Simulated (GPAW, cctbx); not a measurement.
# (GaP)1(AlP)1: deformation density and structure factors from DFT

Aim: compute the bonding part of the density of (GaP)1(AlP)1, find which reflections carry it, and see how it biases an ordinary refinement.

The cell is a (GaP)1(AlP)1 superlattice along [001] of the zinc-blende type, started at the mean lattice constant and relaxed freely, with no substrate. All numbers below are calculated.

## 1. Find the equilibrium geometry

The density hangs on the geometry, so cell and atoms are relaxed first, with the symmetry held. The cutoff is set higher than for the density because stress converges slowly with plane waves.

Settings: GPAW 26.7.0, PBE, 570 eV, 6×6×4 k-points (along the axes of the calculation cell), Fermi–Dirac width 0.05 eV, BFGS to 0.03 eV/Å.

```text
cell
1.0
     3.896158364    0.000000000    0.000000000
     0.000000000    3.896158364    0.000000000
     0.000000000    0.000000000    5.510000000
Ga P Al
1 2 1
Direct
0.000000000 0.000000000 0.000000000
0.500000000 0.000000000 0.250000000
0.000000000 0.500000000 0.750000000
0.500000000 0.500000000 0.500000000
```

```console
$ OMP_NUM_THREADS=1 mpirun -n 4 gpaw python run.py > gpaw.log
```

```text
BFGS:    0      -19.384915        0.233734
BFGS:    1      -19.386796        0.185654
BFGS:    2      -19.390662        0.042331
BFGS:    3      -19.390734        0.035745
BFGS:    4      -19.390945        0.015187
cell  3.9101 3.9101 5.5236  90.00 90.00 90.00
volume 84.452 A^3, largest force 0.015 eV/A, largest stress 0.08 GPa
```

After 4 steps the volume has changed by +1.0 % and the energy by -0.006 eV; the largest stress left is 0.08 GPa. It took 38 s on 4 cores of Arm Neoverse N1 (shared host), peak memory 0.81 GiB.

Relaxed structure: P-4m2 (no. 115), a = 3.9101 Å, b = 3.9101 Å, c = 5.5236 Å, α = 90.00°, β = 90.00°, γ = 90.00°.

```
atom  mult.    x    y       z
 Ga1      1    0    0       0
  P1      2  1/2    0  0.2532
 Al1      1  1/2  1/2     1/2
```

## 2. Density and charge transfer

X-rays see the whole electron density, so the PAW density is rebuilt with its core regions. Subtracting spherical free atoms from the same code cancels the cores and leaves the deformation density Δρ, the part due to bonding.

Settings: PBE, 450 eV, 7×7×5 k-points (along the axes of the calculation cell), Fermi–Dirac width 0.05 eV; primitive cell of 4 atoms.

```console
$ OMP_NUM_THREADS=1 mpirun -n 4 gpaw python run.py > gpaw.log
```

```text
|iter:   1|       0s |  -19.823973 | -0.25 |       |
|iter:   2|       0s |  -19.742184 | -2.11 | -0.81 |
|iter:   3|       1s |  -19.393544 | -1.62 | -0.84 |
...
|iter:   7|       3s |  -19.394755c| -5.97 | -2.95 |
|iter:   8|       3s |  -19.394756c| -7.40 | -3.84 |
|iter:   9|       4s |  -19.394756c| -8.06c| -4.37c|
```

```text
grid (40, 40, 56)  electrons 74.000  moved by bonding 1.055 e
deformation density beyond 0.5 A of the nuclei: max 0.178, min -0.087 e/A^3
atom        x       y       z   Voronoi charge  moment
Ga1    0.0000  0.0000  0.0000      0.209       0.00
P 2    0.5000  0.0000  0.2532     -0.219       0.00
P 3    0.0000  0.5000  0.7468     -0.219       0.00
Al4    0.5000  0.5000  0.5000      0.228       0.00
mean inner potential of superposed free atoms 13.585 V
total magnetic moment 0.000 muB
```

Deformation density in a plane through the shortest contact of the P atom at the origin, in 0.01 e/Å³ (clipped at ±99); x from -1.6 to 4.0 Å, y from 2.4 down to -2.4 Å:

```text
  4   .   .   .  -8  -6  -3  -2  -2  -2  -2  -1  -1  -1  -1  -1
  3  -2   .   .  -7  -5  -3  -2  -2  -2  -2  -2  -1  -1  -1  -1
 -1  -5  -1   2   2   0  -1  -1  -2  -2  -3  -2  -2  -1  -1  -1
 -2  -1   6  14  13   6   2   0  -2  -4  -5  -4  -2  -1  -1  -1
 -1   2   9  16  14   5   3   4   1  -5  -8  -6  -4  -3  -2  -2
 -1   0   2   3   .  -3   5  12   7  -2  -3   .  -5  -6  -4  -2
 -1  -2  -4  -7   .   .  10  18  11   1   .   .  -3  -8  -5  -3
 -1  -1  -1  -3   .  -6   5  12   7  -2  -3   .  -3  -4  -3  -2
 -1   0   1   1  -2  -5   0   3   1  -3  -2   4   8   6   2   0
 -1  -1   1   1   0  -2  -1  -1  -1  -1   3  12  17  12   5   2
 -2  -1  -1  -1  -1  -1  -1  -1  -1   0   3   9  13   6   1   6
 -2  -2  -2  -1  -1  -1  -1  -1  -1  -1  -1  -3   .   .  -1  12
 -2  -2  -2  -1  -1  -1  -1  -1  -1  -1  -2  -6   .   .   .  14
```

Atoms in or within 0.15 Å of the plane: P (3.2, -2.2), P (0.0, 0.0), Al (2.4, 0.0), Al (-0.8, 2.2) Å. Dots mark points within about 0.45 Å of a nucleus; large values next to them are atomic features.

P gains most (-0.22 e) and Al loses most (+0.23 e), as electronegativity suggests. Such charges fall far short of formal ones, since overlapping free atoms already put density on their neighbours. Along the shortest contact from the P atom at the map's origin, P–Al at 2.38 Å, Δρ is +0.16 e/Å³ at the midpoint and highest, +0.18, 1.02 Å from P (points within 0.5 Å of a nucleus left out): a bond charge, the mark of covalency, pulled towards P. At the midpoints of other shortest contacts it is +0.13 (Ga–P, 2.40 Å) e/Å³. Point values carry grid noise of about 0.01 e/Å³. The run needed 9 iterations, 10 s.

## 3. Structure factors

The Fourier components of Δρ, added to those of the free atoms, give the static X-ray structure factors; the Mott–Bethe relation turns them into the Fourier components V of the potential that fast electrons feel.

```text
static structure factors of the conventional cell: F in electrons, V (Mott-Bethe) in volts
   h  k  l      d  |F| table  |F| free   |F| DFT   change   |V| free  |V| DFT  change %
   0  0  1  5.5236    17.026    17.008    16.974   -0.034     0.648    0.703      8.6
   1  0  0  3.9101    17.072    17.067    17.032   -0.035     0.774    0.803      3.7
   1  0  1  3.1914    43.022    43.080    43.385    0.305     5.709    5.510     -3.5
   1  1  0  2.7649    13.513    13.481    13.234   -0.247     0.215    0.318     47.5
   0  0  2  2.7618    13.530    13.497    13.254   -0.244     0.218    0.319     46.2
   1  1  1  2.4724    16.137    16.102    16.118    0.015     0.829    0.824     -0.6
   1  0  2  2.2558    15.349    15.293    15.300    0.007     0.762    0.758     -0.4
   2  0  0  1.9550    49.865    49.788    49.599   -0.189     5.023    5.062      0.8
   1  1  2  1.9540    49.838    49.762    49.576   -0.186     5.018    5.056      0.8
   2  0  1  1.8430    13.900    13.810    13.800   -0.009     0.662    0.664      0.3
   0  0  3  1.8412    15.335    15.246    15.267    0.021     0.838    0.835     -0.5
   2  1  0  1.7486    13.936    13.844    13.886    0.042     0.690    0.683     -1.0
   2  1  1  1.6671    34.034    33.929    33.665   -0.264     2.946    2.988      1.4
   1  0  3  1.6658    34.008    33.903    33.642   -0.260     2.941    2.983      1.4
```

The largest X-ray change is +0.30 e on 101, 0.7 % of |F|. For electrons V goes as (Z − F)/g², so a change of F counts against Z − F, which is small at low angle and wherever the atoms' terms cancel: |V| of 110 moves by +47.5 % (0.21 to 0.32 V) against -1.8 % in |F|. The last three rows still change by up to 0.26 e; the table stops while the angles are still low. The tabulated Hartree–Fock atoms differ from the free DFT atoms by up to 0.11 e, so the choice of reference atom matters too.

## 4. Convergence

Cheaper settings are set against the first, tightest run to find what the result needs. Some rows differ from it in more than one setting, so each label gives them all, and single effects show between rows that share the rest.

| run | ΔF 101 (e) | ΔF 110 (e) | ΔF 002 (e) | q(P) (e) | moved (e) | time |
| --- | --- | --- | --- | --- | --- | --- |
| 450 eV 7×7×5 | +0.305 | -0.247 | -0.244 | -0.219 | 1.055 | 10 s |
| 250 eV 5×5×4 | +0.307 | -0.248 | -0.244 | -0.217 | 1.053 | 6.2 s |
| 350 eV 5×5×4 | +0.307 | -0.248 | -0.245 | -0.220 | 1.057 | 7.7 s |

Within 0.01 e of the base on all three: 250 eV 5×5×4 and 350 eV 5×5×4. The largest error, 0.002 e, comes with 250 eV 5×5×4. Times are from shared hosts.

## 5. Refining ordinary atoms against data with bonding

Routine crystallography fits spherical atoms. To see the bias, intensities are simulated from tabulated atoms plus the DFT change ΔF, so that bonding alone can misfit (5510 reflections of the full sphere, merged to the counts below, to 0.4 Å, 1.5 % proportional noise plus counting noise, assumed isotropic U as listed, Δρ smeared by the mean U) and refined with cctbx over different ranges.

| range | data | R1 | GooF | U Ga1 (true 0.0082) | U P1 (true 0.0104) | U Al1 (true 0.0108) | largest shift (Å) | Δρ max, min (e/Å³) |
| --- | --- | --- | --- | --- | --- | --- | --- | --- |
| all data | 799 | 0.0061 | 0.98 | 0.0082 | 0.0104 | 0.0108 | 0.0001 | 0.13, -0.24 |
| low resolution, d > 0.84 | 103 | 0.0043 | 1.18 | 0.0081 | 0.0104 | 0.0106 | 0.0002 | 0.06, -0.07 |
| high order, d < 0.75 | 658 | 0.0071 | 0.94 | 0.0082 | 0.0104 | 0.0108 | 0.0002 | 0.15, -0.19 |
| occupancies free, d > 0.7 | 169 | 0.0045 | 1.15 | 0.0081 | 0.0104 | 0.0106 | 0.0001 | 0.07, -0.10 |

With all data GooF is 0.98, so at this noise the bonding hardly shows; the top residual peak, near noise level, lies 1.18 Å from Al and 1.96 Å from P. No U is off by more than 3 s.u. at low resolution. With Ga1 held at 1 and the scale free, the other occupancies refine to P1 1.000(0.002) and Al1 0.999(0.002), within three s.u. of full.

## 6. Answer

Bonding moves 1.05 e in the primitive cell of (GaP)1(AlP)1 and changes the structure factors of the conventional cell in the table above by at most 0.30 e (101, 0.7 %), and among reflections above 2 % of the strongest by up to 1.8 % (110). The shortest bond, P–Al, has Δρ = +0.16 e/Å³ at its midpoint, a covalent bond charge. Within 0.01 e of the base on all three: 250 eV 5×5×4 and 350 eV 5×5×4. The largest error, 0.002 e, comes with 250 eV 5×5×4. With all data GooF is 0.98, so at this noise the bonding hardly shows. Limits: static density, frozen cores, no spin–orbit coupling.

[Outputs are excerpts: Python notices, other lines and further rows are left out; steps that failed or that the build refused (PBEsol, TPSS) are not shown.]

[Logs are printed without paths, hosts, clocks, repeated set-up lines and the standing remarks that a program may print on its own settings, such as how far it seeks lower states.]
